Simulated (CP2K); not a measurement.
# Core excitations of thioacetone, part 2 of 2

Where do the core excitations of thioacetone lie (S L₂,₃ edge), and which settings decide that?

CP2K 2026.2; core excitations of thioacetone by linear-response TDDFT with core-valence separation.

So far. Step 4 (GW2X correction, S L₂,₃ edge): The lowest line over the strength cut lies at 163.76 eV, against 160.57 eV (PBEh(45%), aug-cc-pVDZ). Step 5 (Another functional, S L₂,₃ edge): The lowest line over the strength cut lies at 156.73 eV, against 160.57 eV (PBEh(45%), aug-cc-pVDZ).

## (6) Another basis, S L₂,₃ edge

Level of this step: core excitations by linear-response TDDFT with core-valence separation, all-electron GAPW, PBEh(45%), spin-orbit coupling (CP2K).

Changed: basis from aug-cc-pVDZ to 6-31G*.

run.inp reads:

```
&GLOBAL
  PROJECT mol
  RUN_TYPE ENERGY
  PRINT_LEVEL LOW
  PREFERRED_DIAG_LIBRARY SCALAPACK
&END GLOBAL
&FORCE_EVAL
  &DFT
    BASIS_SET_FILE_NAME EMSL_BASIS_SETS
    POTENTIAL_FILE_NAME POTENTIAL
    AUTO_BASIS RI_XAS MEDIUM
    CHARGE 0
    &MGRID
      CUTOFF 300
      REL_CUTOFF 50
      NGRIDS 5
    &END MGRID
    &QS
      METHOD GAPW
    &END QS
    &POISSON
      PERIODIC NONE
      PSOLVER WAVELET
    &END POISSON
    &SCF
      SCF_GUESS ATOMIC
      EPS_SCF 1.0E-07
      MAX_SCF 60
    &END SCF
    &RELATIVISTIC
      METHOD ZORA
      ZORA_TYPE MP
      TRANSFORMATION ATOM
    &END RELATIVISTIC
    &XC
      &XC_FUNCTIONAL
        &HYB_GGA_XC_PBEH
          _BETA 0.45
        &END HYB_GGA_XC_PBEH
      &END XC_FUNCTIONAL
      &HF
        FRACTION 0.45
        &MEMORY
          MAX_MEMORY 3600
        &END MEMORY
      &END HF
    &END XC
    &XAS_TDP
      &DONOR_STATES
        DEFINE_EXCITED BY_INDEX
        ATOM_LIST 4
        STATE_TYPES 2p
        N_SEARCH 8
        LOCALIZE
      &END DONOR_STATES
      TAMM_DANCOFF T
      N_EXCITED 16
      EXCITATIONS RCS_SINGLET
      EXCITATIONS RCS_TRIPLET
      SOC
      GRID S 150 200
      &KERNEL
        RI_REGION 3
        &XC_FUNCTIONAL
          &HYB_GGA_XC_PBEH
            _BETA 0.45
          &END HYB_GGA_XC_PBEH
        &END XC_FUNCTIONAL
        &EXACT_EXCHANGE
          FRACTION 0.45
        &END EXACT_EXCHANGE
      &END KERNEL
    &END XAS_TDP
    &LOCALIZE
    &END LOCALIZE
  &END DFT
  &SUBSYS
    &CELL
      ABC 13 13 13
      PERIODIC NONE
    &END CELL
    &TOPOLOGY
      &CENTER_COORDINATES
      &END CENTER_COORDINATES
    &END TOPOLOGY
    &COORD
      C    -1.251242   -0.161725    0.251518
      C    -0.053561    0.361066   -0.491656
      C     1.283847   -0.061340    0.051072
      S    -0.195204    1.325758   -1.804119
      H    -1.214581    0.157745    1.306377
      H    -1.241650   -1.264142    0.266078
      H    -2.184815    0.187145   -0.199770
      H     2.104736    0.356030   -0.539694
      H     1.389474    0.260571    1.100395
      H     1.362997   -1.161108    0.059799
    &END COORD
    &KIND C
      BASIS_SET 6-31G*
      POTENTIAL ALL
    &END KIND
    &KIND S
      BASIS_SET 6-31G*
      POTENTIAL ALL
    &END KIND
    &KIND H
      BASIS_SET 6-31G*
      POTENTIAL ALL
    &END KIND
  &END SUBSYS
&END FORCE_EVAL
```

Run with:

```console
$ OMP_NUM_THREADS=2 cp2k.psmp -i run.inp -o run.out
```

Numbers of over 12 decimals in the logs are rounded to 6 here.

What it wrote:

```text
 [... SCF ...]
 Total energy:                                              -517.444555
 [...]
  # Start of calculations for donor state of type 2p for atom   4 of kind S
    The following localized MO(s) have been associated with the donor state(s)
    based on the overlap with the components of a minimal STO basis:
                                             Spin   MO index     overlap(sum)
                                                1          6          1.47277
[...]
1         8      1.000
    Calculations done:
    First singlet XAS excitation energy (eV):                160.543297
    First triplet XAS excitation energy (eV):                160.392945
    First SOC XAS excitation energy (eV):                    160.023919
  !===========================================================================!
  !     End of TDDFPT driven X-rays absorption spectroscopy calculations      !
  !===========================================================================!
 ENERGY| Total FORCE_EVAL ( QS ) energy [hartree]           -517.444555
```

Elapsed: 58 s, on 2 threads of Intel Xeon Platinum 8259CL at 2.50GHz (Skylake/Cascade Lake), shared host; peak memory 1.2 GiB.

The lowest line over the strength cut lies at 160.22 eV, against 160.57 eV (PBEh(45%), aug-cc-pVDZ).

```csv
atom,energy (eV),states,"strength, one atom"
S4 (bonded to C),160.22,1,0.0005
,161.30,1,0.0005
,161.62,1,0.0005
,164.59,1,0.0014
```

## (7) A changed run, S L₂,₃ edge

In this try the input is made faulty on purpose, to show what that does.

run.inp reads:

```
&GLOBAL
  PROJECT mol
  RUN_TYPE ENERGY
  PRINT_LEVEL LOW
  PREFERRED_DIAG_LIBRARY SCALAPACK
&END GLOBAL
&FORCE_EVAL
  &DFT
    BASIS_SET_FILE_NAME EMSL_BASIS_SETS
    POTENTIAL_FILE_NAME POTENTIAL
    AUTO_BASIS RI_XAS MEDIUM
    CHARGE 0
    &MGRID
      CUTOFF 300
      REL_CUTOFF 50
      NGRIDS 5
    &END MGRID
    &QS
      METHOD GAPW
    &END QS
    &POISSON
      PERIODIC NONE
      PSOLVER WAVELET
    &END POISSON
    &SCF
      SCF_GUESS ATOMIC
      EPS_SCF 1.0E-07
      MAX_SCF 60
    &END SCF
    &RELATIVISTIC
      METHOD ZORA
      ZORA_TYPE MP
      TRANSFORMATION ATOM
    &END RELATIVISTIC
    &XC
      &XC_FUNCTIONAL
        &HYB_GGA_XC_PBEH
          _BETA 0.45
        &END HYB_GGA_XC_PBEH
      &END XC_FUNCTIONAL
      &HF
        FRACTION 0.45
        &MEMORY
          MAX_MEMORY 3600
        &END MEMORY
      &END HF
    &END XC
    &XAS_TDP
      &DONOR_STATES
        DEFINE_EXCITED BY_INDEX
        ATOM_LIST 4
        STATE_TYPES 2p
        N_SEARCH 8
        LOCALIZE
      &END DONOR_STATES
      TAMM_DANCOFF T
      N_EXCITED 16
      EXCITATIONS RCS_SINGLET
      EXCITATIONS RCS_TRIPLET
      SOC
      GRID S 150 200
      &KERNEL
        RI_REGION 3
        &XC_FUNCTIONAL
          &HYB_GGA_XC_PBEH
            _BETA 0.45
          &END HYB_GGA_XC_PBEH
        &END XC_FUNCTIONAL
        &EXACT_EXCHANGE
          FRACTION 0.45
        &END EXACT_EXCHANGE
      &END KERNEL
    &END XAS_TDP
    &LOCALIZE
    &END LOCALIZE
  &END DFT
  &SUBSYS
    &CELL
      ABC 7 7 7
      PERIODIC NONE
    &END CELL
    &TOPOLOGY
      &CENTER_COORDINATES
      &END CENTER_COORDINATES
    &END TOPOLOGY
    &COORD
      C    -1.251242   -0.161725    0.251518
      C    -0.053561    0.361066   -0.491656
      C     1.283847   -0.061340    0.051072
      S    -0.195204    1.325758   -1.804119
      H    -1.214581    0.157745    1.306377
      H    -1.241650   -1.264142    0.266078
      H    -2.184815    0.187145   -0.199770
      H     2.104736    0.356030   -0.539694
      H     1.389474    0.260571    1.100395
      H     1.362997   -1.161108    0.059799
    &END COORD
    &KIND C
      BASIS_SET aug-cc-pVDZ
      POTENTIAL ALL
    &END KIND
    &KIND S
      BASIS_SET aug-cc-pVDZ
      POTENTIAL ALL
    &END KIND
    &KIND H
      BASIS_SET aug-cc-pVDZ
      POTENTIAL ALL
    &END KIND
  &END SUBSYS
&END FORCE_EVAL
```

What it wrote:

```text
 [... SCF ...]
 *** WARNING in pw/ps_wavelet_methods.F:234 :: Density non-zero on the ***
 *** edges of the unit cell: wrong results in WAVELET solver           ***
 *** WARNING in pw/ps_wavelet_methods.F:234 :: Density non-zero on the ***
 *** edges of the unit cell: wrong results in WAVELET solver           ***
 *** WARNING in pw/ps_wavelet_methods.F:234 :: Density non-zero on the ***
 *** edges of the unit cell: wrong results in WAVELET solver           ***
 *** WARNING in pw/ps_wavelet_methods.F:234 :: Density non-zero on the ***
[...]
1         8      1.000
    Calculations done:
    First singlet XAS excitation energy (eV):                160.926019
    First triplet XAS excitation energy (eV):                160.775163
    First SOC XAS excitation energy (eV):                    160.406155
  !===========================================================================!
  !     End of TDDFPT driven X-rays absorption spectroscopy calculations      !
  !===========================================================================!
 ENERGY| Total FORCE_EVAL ( QS ) energy [hartree]           -517.478335
[key lines of the parts left out:]
Total energy:                                              -517.478335
```

The job ended after 41 s (2 threads; peak memory 0.95 GiB).

The input has a fault: the box is far too small for the diffuse states. The lowest line over the strength cut lies at 160.58 eV, against 160.57 eV (PBEh(45%), aug-cc-pVDZ).

```csv
atom,energy (eV),states,"strength, one atom"
S4 (bonded to C),160.58,1,0.0004
,161.67,1,0.0004
,161.99,1,0.0004
,164.44,1,0.0024
```

## (8) The S L₂,₃ edge level by level

```csv
level,exact exchange (%),S4 (eV)
PBE0,25,156.8
PBEh(45%),45,160.6
PBEh(45%) + GW2X,45,163.9
```

First maxima of the broadened partial spectra.

## (9) Summary of results

| Item | Value |
| --- | --- |
| S L₂,₃ edge, leading lines, PBEh(45%) + GW2X | S4 163.76 eV |

In words: Lines are vertical, at one geometry, with no vibrational structure. GW2X ionisation energies and lines can be off by 1 to 2 eV either way, and a good line position may hide errors that cancel. Rydberg lines, and the discretised continuum above threshold, depend on the basis and the box.

[Banner, clock and machine lines of the logs are left out without a mark of their own.]

[Logs are printed without paths, hosts, clocks, repeated set-up lines and the standing remarks that a program may print on its own settings, such as how far it seeks lower states.]

[Hosts, paths, dates, database ids (printed as entryN), source tags and the programs' standing remarks are cut or masked in the printed files.]
